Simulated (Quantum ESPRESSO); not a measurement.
# Carriers in GaAs (3C polytype, cell built by hand), part 4 of 6

Aim: where do the bands of GaAs (3C polytype, cell built by hand) have their extrema, how heavy are electrons and holes, and what Seebeck coefficient follows?

Quantum ESPRESSO 7.5; DFT PBEsol, scalar-relativistic, plane waves, GBRV ultrasoft pseudopotentials.

So far, gap on the ground-state mesh (eV): step 2 (a first look on a coarse mesh) 0.446; step 3 (relaxation) 0.442. The relaxed cell has a = 5.656 Å (conventional setting).

## Step 5: Band mesh and path

Transport needs the bands over the whole zone. They are solved at fixed density on 18×18×18 points, with empty bands.

Input file nscf.in:

```
&CONTROL
  verbosity = 'high'
  calculation = 'nscf'
  prefix      = 'x'
  outdir      = './tmp'
  pseudo_dir  = './pseudo'
/
&SYSTEM
  nbnd = 20
  ibrav       = 0
  nat         = 2
  ntyp        = 2
  ecutwfc     = 45.0
  ecutrho     = 270.0
  occupations = 'fixed'
/
&ELECTRONS
  diago_full_acc = .true.
  diago_thr_init = 1.0d-9
  conv_thr         = 1.0d-12
  mixing_beta      = 0.7
  electron_maxstep = 100
/
ATOMIC_SPECIES
 Ga     69.7230  Ga.upf
 As     74.9216  As.upf
CELL_PARAMETERS angstrom
     0.000000000    2.828000688    2.828000688
     2.828000688    0.000000000    2.828000688
     2.828000688    2.828000688    0.000000000
ATOMIC_POSITIONS crystal
 Ga     0.000000000   0.000000000   0.000000000
 As     0.750000000   0.750000000   0.750000000
K_POINTS automatic
 18 18 18 0 0 0
```

Launch:

```console
> OMP_NUM_THREADS=1 mpirun -n 4 pw.x -nk 4 -in nscf.in > nscf.out
```

What it wrote:

```text
[banner, memory and clock lines left out]
Program PWSCF v.7.5

     Atomic positions and unit cell read from directory:
     ./tmp/x.save/

     Message from routine setup:
     using ibrav=0 with symmetry is DISCOURAGED, use correct ibrav instead

     G-vector sticks info

     bravais-lattice index     =            0
     lattice parameter (alat)  =       7.5578  a.u.
     unit-cell volume          =     305.2566 (a.u.)^3
     number of atoms/cell      =            2
     number of atomic types    =            2
     number of electrons       =        24.00
     number of Kohn-Sham states=           20
     kinetic-energy cutoff     =      45.0000  Ry
     charge density cutoff     =     270.0000  Ry
     Exchange-correlation= SLA  PW   PSX  PSC
                           (   1   4  10   8   0   0   0)

     celldm(1)=   7.557765  celldm(2)=   0.000000  celldm(3)=   0.000000
     celldm(4)=   0.000000  celldm(5)=   0.000000  celldm(6)=   0.000000

     crystal axes: (cart. coord. in units of alat)
               a(1) = (   0.000000   0.707107   0.707107 )
               a(2) = (   0.707107   0.000000   0.707107 )
               a(3) = (   0.707107   0.707107   0.000000 )

     reciprocal axes: (cart. coord. in units 2 pi/alat)
               b(1) = ( -0.707107  0.707107  0.707107 )
               b(2) = (  0.707107 -0.707107  0.707107 )
               b(3) = (  0.707107  0.707107 -0.707107 )

     PseudoPot. # 1 for Ga read from file:
     ./pseudo/Ga.upf
     Pseudo is Ultrasoft + core correction, Zval = 19.0
     Using radial grid of  871 points,  6 beta functions with:
                l(1) =   0
                l(2) =   0
                l(3) =   1
                l(4) =   1
                l(5) =   2
                l(6) =   2
     Q(r) pseudized with  8 coefficients,  rinner =    1.250   1.250   1.250
                                                       1.250   1.250

     PseudoPot. # 2 for As read from file:
     ./pseudo/As.upf
     Pseudo is Ultrasoft + core correction, Zval =  5.0
     Using radial grid of  875 points,  6 beta functions with:
                l(1) =   0
                l(2) =   0
                l(3) =   1
                l(4) =   1
                l(5) =   2
                l(6) =   2
     Q(r) pseudized with  8 coefficients,  rinner =    1.300   1.300   1.300
                                                       1.300   1.300

     atomic species   valence    mass     pseudopotential
     Ga               19.00    69.72300     Ga( 1.00)
     As                5.00    74.92160     As( 1.00)

     24 Sym. Ops. (no inversion) found

   Cartesian axes

     site n.     atom                  positions (alat units)
         1        Ga     tau(   1) = (   0.0000000   0.0000000   0.0000000  )
         2        As     tau(   2) = (   1.0606602   1.0606602   1.0606602  )

   Crystallographic axes

     site n.     atom                  positions (cryst. coord.)
         1        Ga     tau(   1) = (  0.0000000  0.0000000  0.0000000  )
         2        As     tau(   2) = (  0.7500000  0.7500000  0.7500000  )

     number of k points=   195
                       cart. coord. in units 2pi/alat
        k(    1) = (   0.0000000   0.0000000   0.0000000), wk =   0.0003429
        k(    2) = (   0.0392837   0.0392837  -0.0392837), wk =   0.0027435
        k(    3) = (   0.0785674   0.0785674  -0.0785674), wk =   0.0027435
        k(    4) = (   0.1178511   0.1178511  -0.1178511), wk =   0.0027435
        k(    5) = (   0.1571348   0.1571348  -0.1571348), wk =   0.0027435
        k(    6) = (   0.1964186   0.1964186  -0.1964186), wk =   0.0027435
        [...]

                       cryst. coord.
        k(    1) = (   0.0000000   0.0000000   0.0000000), wk =   0.0003429
        k(    2) = (  -0.0000000  -0.0000000   0.0555556), wk =   0.0027435
        k(    3) = (  -0.0000000  -0.0000000   0.1111111), wk =   0.0027435
        k(    4) = (   0.0000000   0.0000000   0.1666667), wk =   0.0027435
        k(    5) = (  -0.0000000  -0.0000000   0.2222222), wk =   0.0027435
        k(    6) = (  -0.0000000  -0.0000000   0.2777778), wk =   0.0027435
        [...]

     Dense  grid:    22995 G-vectors     FFT dimensions: (  40,  40,  40)

     Smooth grid:    12387 G-vectors     FFT dimensions: (  36,  36,  36)

     Dynamical RAM for                 wfc:       0.47 MB

     Dynamical RAM for     wfc (w. buffer):       0.47 MB

     Dynamical RAM for           str. fact:       0.70 MB

     Dynamical RAM for           local pot:       0.00 MB

     Dynamical RAM for          nlocal pot:       0.85 MB

     Dynamical RAM for                qrad:       2.64 MB

     Dynamical RAM for          rho,v,vnew:       2.52 MB

     Dynamical RAM for           G-vectors:       1.41 MB

     Dynamical RAM for          h,s,v(r/c):       0.07 MB

     Dynamical RAM for          <psi|beta>:       0.01 MB

     Dynamical RAM for                 psi:       0.95 MB

     Dynamical RAM for                hpsi:       0.95 MB

     Dynamical RAM for                spsi:       0.95 MB

     Dynamical RAM for      wfcinit/wfcrot:       0.96 MB

     Dynamical RAM for           addusdens:      16.66 MB

     The potential is recalculated from file :
     ./tmp/x.save/charge-density

     Starting wfcs are   16 randomized atomic wfcs +    4 random wfcs

     Band Structure Calculation
     Davidson diagonalization with overlap

     Computing kpt #:     1  of    49 on this pool

     Computing kpt #:     2  of    49 on this pool

     Computing kpt #:     3  of    49 on this pool

     Computing kpt #:     4  of    49 on this pool

     Computing kpt #:     5  of    49 on this pool

     Computing kpt #:     6  of    49 on this pool

     Computing kpt #:     7  of    49 on this pool

     Computing kpt #:     8  of    49 on this pool

     Computing kpt #:     9  of    49 on this pool

     Computing kpt #:    10  of    49 on this pool

     Computing kpt #:    11  of    49 on this pool

     Computing kpt #:    12  of    49 on this pool

     Computing kpt #:    13  of    49 on this pool

     Computing kpt #:    14  of    49 on this pool

     Computing kpt #:    15  of    49 on this pool

     Computing kpt #:    16  of    49 on this pool

[...]
Computing kpt #:    42  of    49 on this pool

     Computing kpt #:    43  of    49 on this pool

     Computing kpt #:    44  of    49 on this pool

     Computing kpt #:    45  of    49 on this pool

     Computing kpt #:    46  of    49 on this pool

     Computing kpt #:    47  of    49 on this pool

     Computing kpt #:    48  of    49 on this pool

     Computing kpt #:    49  of    49 on this pool

     ethr =  1.00E-09,  avg # of iterations = 37.2

     End of band structure calculation

          k = 0.0000 0.0000 0.0000 (  1471 PWs)   bands (ev):

   -86.9824 -86.9824 -86.9824  -7.5958  -7.5958  -7.5958  -7.5153  -7.5153
    -5.6089   7.1399   7.1399   7.1399   7.5817  10.8402  10.8402  10.8402
    14.5727  17.2724  17.2724  18.6229

          k = 0.0393 0.0393-0.0393 (  1516 PWs)   bands (ev):

   -86.9832 -86.9828 -86.9828  -7.5988  -7.5950  -7.5950  -7.5153  -7.5153
    -5.5721   6.3899   7.0871   7.0871   8.1731  10.8888  10.9190  10.9190
    14.7976  16.9553  16.9553  18.4035

          k = 0.0786 0.0786-0.0786 (  1528 PWs)   bands (ev):

   -86.9833 -86.9830 -86.9830  -7.6071  -7.5929  -7.5929  -7.5154  -7.5154
    -5.4632   5.4013   6.9466   6.9466   8.6252  11.1265  11.1265  11.1576
    15.3707  16.4791  16.4791  17.9987

          k = 0.1179 0.1179-0.1179 (  1537 PWs)   bands (ev):

   -86.9835 -86.9831 -86.9831  -7.6193  -7.5897  -7.5897  -7.5154  -7.5154
    -5.2865   4.4014   6.7572   6.7572   8.7156  11.3904  11.3904  11.7575
    15.9601  16.1475  16.1475  17.8548

     [... levels at further points cut ...]
          k =-0.7071 0.3143-0.0000 (  1568 PWs)   bands (ev):

   -86.9837 -86.9837 -86.9835  -7.6973  -7.5637  -7.5504  -7.5270  -7.5104
    -3.0338   0.4780   3.5970   3.7807  11.4082  11.4973  12.8861  13.3497
    18.1553  19.3840  20.3977  20.8632

     highest occupied, lowest unoccupied level (ev):     7.1399    7.5817

     XML data file, pseudopotentials, collected wavefunctions
```

The job ended after 21 s (4 MPI ranks of Arm Neoverse V2, shared host; peak memory 0.08 GiB; 83 s of CPU time).

Numbers from this step:

```yaml
gap_on_the_band_mesh: 0.4418 eV
```

## Step 6: Bands along a path

The levels are followed along a path through the zone.

A path through the symmetry points, for the eye.

bands.in, as its differences from nscf.in of step 5:

```diff
@@ -2,3 +2,3 @@
   verbosity = 'high'
-  calculation = 'nscf'
+  calculation = 'bands'
   prefix      = 'x'
@@ -33,3 +33,12 @@
  As     0.750000000   0.750000000   0.750000000
-K_POINTS automatic
- 18 18 18 0 0 0
+K_POINTS crystal
+ 50
+   0.000000000  0.000000000  0.000000000 1
+  -0.062500000 -0.062500000  0.000000000 1
+  -0.125000000 -0.125000000  0.000000000 1
+  -0.187500000 -0.187500000  0.000000000 1
+  -0.250000000 -0.250000000  0.000000000 1
+  -0.312500000 -0.312500000  0.000000000 1
+  -0.375000000 -0.375000000  0.000000000 1
+  -0.437500000 -0.437500000  0.000000000 1
+      [... 42 more points cut here ...]
```

Launch:

```console
> OMP_NUM_THREADS=1 mpirun -n 4 pw.x -nk 4 -in bands.in > bands.out
```

What it wrote:

```text
[banner, memory and clock lines left out]
Program PWSCF v.7.5

     Atomic positions and unit cell read from directory:
     ./tmp/x.save/

     Message from routine setup:
     using ibrav=0 with symmetry is DISCOURAGED, use correct ibrav instead

     G-vector sticks info

     bravais-lattice index     =            0
     lattice parameter (alat)  =       7.5578  a.u.
     unit-cell volume          =     305.2566 (a.u.)^3
     number of atoms/cell      =            2
     number of atomic types    =            2
     number of electrons       =        24.00
     number of Kohn-Sham states=           20
     kinetic-energy cutoff     =      45.0000  Ry
     charge density cutoff     =     270.0000  Ry
     Exchange-correlation= SLA  PW   PSX  PSC
                           (   1   4  10   8   0   0   0)

     celldm(1)=   7.557765  celldm(2)=   0.000000  celldm(3)=   0.000000
     celldm(4)=   0.000000  celldm(5)=   0.000000  celldm(6)=   0.000000

     crystal axes: (cart. coord. in units of alat)
               a(1) = (   0.000000   0.707107   0.707107 )
               a(2) = (   0.707107   0.000000   0.707107 )
               a(3) = (   0.707107   0.707107   0.000000 )

     reciprocal axes: (cart. coord. in units 2 pi/alat)
               b(1) = ( -0.707107  0.707107  0.707107 )
               b(2) = (  0.707107 -0.707107  0.707107 )
               b(3) = (  0.707107  0.707107 -0.707107 )

     PseudoPot. # 1 for Ga read from file:
     ./pseudo/Ga.upf
     Pseudo is Ultrasoft + core correction, Zval = 19.0
     Using radial grid of  871 points,  6 beta functions with:
                l(1) =   0
                l(2) =   0
                l(3) =   1
                l(4) =   1
                l(5) =   2
                l(6) =   2
     Q(r) pseudized with  8 coefficients,  rinner =    1.250   1.250   1.250
                                                       1.250   1.250

     PseudoPot. # 2 for As read from file:
     ./pseudo/As.upf
     Pseudo is Ultrasoft + core correction, Zval =  5.0
     Using radial grid of  875 points,  6 beta functions with:
                l(1) =   0
                l(2) =   0
                l(3) =   1
                l(4) =   1
                l(5) =   2
                l(6) =   2
     Q(r) pseudized with  8 coefficients,  rinner =    1.300   1.300   1.300
                                                       1.300   1.300

     atomic species   valence    mass     pseudopotential
     Ga               19.00    69.72300     Ga( 1.00)
     As                5.00    74.92160     As( 1.00)

     24 Sym. Ops. (no inversion) found

   Cartesian axes

     site n.     atom                  positions (alat units)
         1        Ga     tau(   1) = (   0.0000000   0.0000000   0.0000000  )
         2        As     tau(   2) = (   1.0606602   1.0606602   1.0606602  )

   Crystallographic axes

     site n.     atom                  positions (cryst. coord.)
         1        Ga     tau(   1) = (  0.0000000  0.0000000  0.0000000  )
         2        As     tau(   2) = (  0.7500000  0.7500000  0.7500000  )

     number of k points=    50
                       cart. coord. in units 2pi/alat
        k(    1) = (   0.0000000   0.0000000   0.0000000), wk =   0.0400000
        k(    2) = (   0.0000000   0.0000000  -0.0883883), wk =   0.0400000
        k(    3) = (   0.0000000   0.0000000  -0.1767767), wk =   0.0400000
        k(    4) = (  -0.0000000   0.0000000  -0.2651650), wk =   0.0400000
        k(    5) = (   0.0000000   0.0000000  -0.3535534), wk =   0.0400000
        k(    6) = (   0.0000000  -0.0000000  -0.4419417), wk =   0.0400000
        [...]

                       cryst. coord.
        k(    1) = (   0.0000000   0.0000000   0.0000000), wk =   0.0400000
        k(    2) = (  -0.0625000  -0.0625000   0.0000000), wk =   0.0400000
        k(    3) = (  -0.1250000  -0.1250000   0.0000000), wk =   0.0400000
        k(    4) = (  -0.1875000  -0.1875000   0.0000000), wk =   0.0400000
        k(    5) = (  -0.2500000  -0.2500000   0.0000000), wk =   0.0400000
        k(    6) = (  -0.3125000  -0.3125000   0.0000000), wk =   0.0400000
        [...]

     Dense  grid:    22995 G-vectors     FFT dimensions: (  40,  40,  40)

     Smooth grid:    12387 G-vectors     FFT dimensions: (  36,  36,  36)

     Dynamical RAM for                 wfc:       0.47 MB

     Dynamical RAM for     wfc (w. buffer):       0.47 MB

     Dynamical RAM for           str. fact:       0.70 MB

     Dynamical RAM for           local pot:       0.00 MB

     Dynamical RAM for          nlocal pot:       0.85 MB

     Dynamical RAM for                qrad:       2.64 MB

     Dynamical RAM for          rho,v,vnew:       2.52 MB

     Dynamical RAM for           G-vectors:       1.41 MB

     Dynamical RAM for          h,s,v(r/c):       0.07 MB

     Dynamical RAM for          <psi|beta>:       0.01 MB

     Dynamical RAM for                 psi:       0.95 MB

     Dynamical RAM for                hpsi:       0.95 MB

     Dynamical RAM for                spsi:       0.95 MB

     Dynamical RAM for      wfcinit/wfcrot:       0.96 MB

     Dynamical RAM for           addusdens:      16.66 MB

     The potential is recalculated from file :
     ./tmp/x.save/charge-density

     Starting wfcs are   16 randomized atomic wfcs +    4 random wfcs

     Band Structure Calculation
     Davidson diagonalization with overlap

     Computing kpt #:     1  of    13 on this pool

     Computing kpt #:     2  of    13 on this pool

     Computing kpt #:     3  of    13 on this pool

     Computing kpt #:     4  of    13 on this pool

     Computing kpt #:     5  of    13 on this pool

     Computing kpt #:     6  of    13 on this pool

     Computing kpt #:     7  of    13 on this pool

     Computing kpt #:     8  of    13 on this pool

     Computing kpt #:     9  of    13 on this pool

     Computing kpt #:    10  of    13 on this pool

     Computing kpt #:    11  of    13 on this pool

     Computing kpt #:    12  of    13 on this pool

     Computing kpt #:    13  of    13 on this pool

     ethr =  1.00E-09,  avg # of iterations = 39.5

     End of band structure calculation

          k = 0.0000 0.0000 0.0000 (  1471 PWs)   bands (ev):

   -86.9824 -86.9824 -86.9824  -7.5958  -7.5958  -7.5958  -7.5153  -7.5153
    -5.6089   7.1399   7.1399   7.1399   7.5817  10.8402  10.8402  10.8402
    14.5727  17.2724  17.2724  18.6229

          k = 0.0000 0.0000-0.0884 (  1519 PWs)   bands (ev):

   -86.9833 -86.9828 -86.9828  -7.6018  -7.5940  -7.5940  -7.5160  -7.5148
    -5.5469   6.2144   6.9404   6.9404   8.4949  10.6148  11.1160  11.1160
    14.9395  16.3587  17.3368  18.7576

          k = 0.0000 0.0000-0.1768 (  1531 PWs)   bands (ev):

   -86.9833 -86.9830 -86.9830  -7.6178  -7.5888  -7.5888  -7.5183  -7.5133
    -5.3641   5.1209   6.4768   6.4768   9.4596  10.1658  11.8064  11.8064
    15.0928  15.9121  17.5298  19.1631

          k =-0.0000 0.0000-0.2652 (  1535 PWs)   bands (ev):

   -86.9834 -86.9831 -86.9831  -7.6391  -7.5808  -7.5808  -7.5222  -7.5111
    -5.0692   4.0532   5.9416   5.9416   9.4767  10.3182  12.7136  12.7136
    14.3594  17.1125  17.8508  19.8422

     [... levels at further points cut ...]
          k = 0.0000 0.0000-0.7071 (  1588 PWs)   bands (ev):

   -86.9839 -86.9839 -86.9839  -7.7100  -7.5457  -7.5457  -7.5416  -7.5018
    -3.0914   0.2958   4.4501   4.4501   8.4918   8.7118  17.2919  17.2919
    18.0068  20.3867  20.5169  20.5169

     XML data file, pseudopotentials, collected wavefunctions
```

Run time: 6.4 s. Hardware: 4 MPI ranks; peak memory 0.08 GiB.

Electronic bands along the path, in eV, zero at the Fermi or highest occupied level of the dense run; v1 is the highest filled band, c1 the lowest empty one:

| point | v3 | v2 | v1 | c1 | c2 | c3 | c4 |
| --- | --- | --- | --- | --- | --- | --- | --- |
| Γ | 0.00 | 0.00 | 0.00 | 0.44 | 3.70 | 3.70 | 3.70 |
| halfway | -4.11 | -1.70 | -1.70 | 1.90 | 3.20 | 6.59 | 6.59 |
| X | -6.84 | -2.69 | -2.69 | 1.35 | 1.57 | 10.15 | 10.15 |
| halfway | -6.79 | -3.23 | -2.58 | 1.55 | 2.49 | 9.16 | 9.40 |
| U | -6.66 | -3.90 | -2.27 | 1.87 | 4.57 | 7.90 | 8.04 |
| jump to K | -6.66 | -3.90 | -2.27 | 1.87 | 4.57 | 7.90 | 8.04 |
| halfway | -4.58 | -2.47 | -0.68 | 2.65 | 4.68 | 4.78 | 5.57 |
| Γ | 0.00 | 0.00 | 0.00 | 0.44 | 3.70 | 3.70 | 3.70 |
| halfway | -4.17 | -0.68 | -0.68 | 1.38 | 4.57 | 4.57 | 5.88 |
| L | -6.67 | -1.14 | -1.14 | 0.92 | 4.59 | 4.59 | 7.61 |
| halfway | -6.51 | -3.26 | -1.95 | 2.98 | 4.08 | 6.31 | 7.63 |
| W | -6.66 | -3.57 | -3.38 | 4.59 | 4.63 | 5.36 | 5.95 |
| halfway | -6.76 | -3.17 | -3.07 | 2.46 | 2.69 | 8.10 | 8.30 |
| X | -6.84 | -2.69 | -2.69 | 1.35 | 1.57 | 10.15 | 10.15 |

The electronic bands as a text plot (rows in eV, shown from -6.8 to 3.7 only):

```
    3.5 |++                          +++               +    +
    3.0 |  +++++        +                             +
    2.6 |       ++     +    +++++                    +       +
    2.2 |  +++    +        +     ++++                         +
    1.7 |     ++++ ++++++++              +++        +          ++
    1.3 | +       +++++              +  +   +++   ++            +
    0.8 |                                      +++
    0.4 |+                            ++
    0.0 |**                        ********
   -0.5 |  **                   ***        **
   -0.9 | *                   **   ***  *    ****
   -1.4 |    *              **                   ****
   -1.8 |     **           *     **      **          **
   -2.2 |  **   ***      **        **               *  *
   -2.7 |          ******       *                    *  *      **
   -3.1 |    *         *      **           *          *  *  ***
   -3.5 |               *   **   **                    ******
   -4.0 |     **         ***                *
   -4.4 |                       *
   -4.9 |       **
   -5.3 |                     **             **
   -5.7 |         *                            *
   -6.2 |                   **
   -6.6 |          *********                    *****************
         Γ           X  U|K            Γ         L        W     X
```

On this path the gap is direct, 0.44 eV, with the valence top at Γ and the conduction bottom at Γ.

(Part 4 of 6 ends here.)

[Launcher and loader lines and one remark on files are left out of these logs.]

[Logs are printed without paths, hosts, clocks, repeated set-up lines and the standing remarks that a program may print on its own settings, such as how far it seeks lower states.]

[Hosts, paths, dates, database ids (printed as entryN), source tags and the programs' standing remarks are cut or masked in the printed files.]
